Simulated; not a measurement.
Computed results, one entry a study.

### Mo wire along [100], 16 atoms a period: bands along the axis

The cell holds 16 atoms: 16 Mo. Cell: a = 16.280 Å, b = 16.280 Å, c = 3.083 Å, α = 90.0°, β = 90.0°, γ = 90.0°. Vacuum lies along a and b. The structure's axis is c.

- method: DFT PBE, plane waves, PAW; relaxation of a wire's period; PAW set soft_1 (and 1 further level or step)
- program: unnamed code
- settings of one run: cutoff 420 eV, 1×1×26 k-mesh, Fermi-Dirac occupations, smearing width 0.05 eV, PAW set soft 1
- cost: 2 runs, 4.2 min in all on 4 threads of Intel Xeon Platinum 8488C (Sapphire Rapids), shared host (the runs of this entry)
- notes: Values taken over the cell’s volume include its vacuum.
- cell length, PBE: 3.083 Å
- ballistic conductance by band crossings, a lower bound, PBE: 12 G₀

Under PBE the cell's length is 3.08 Å, and the bands cross the Fermi level 12 times between Γ and Z, which gives a perfect wire at least 12 G₀ (opposite crossings within one step of the path cancel in such a count). No spin was allowed, though thin wires with open d shells can turn magnetic.

[Hosts, paths, dates, database ids (printed as entryN), source tags and the programs' standing remarks are cut or masked in the printed files.]
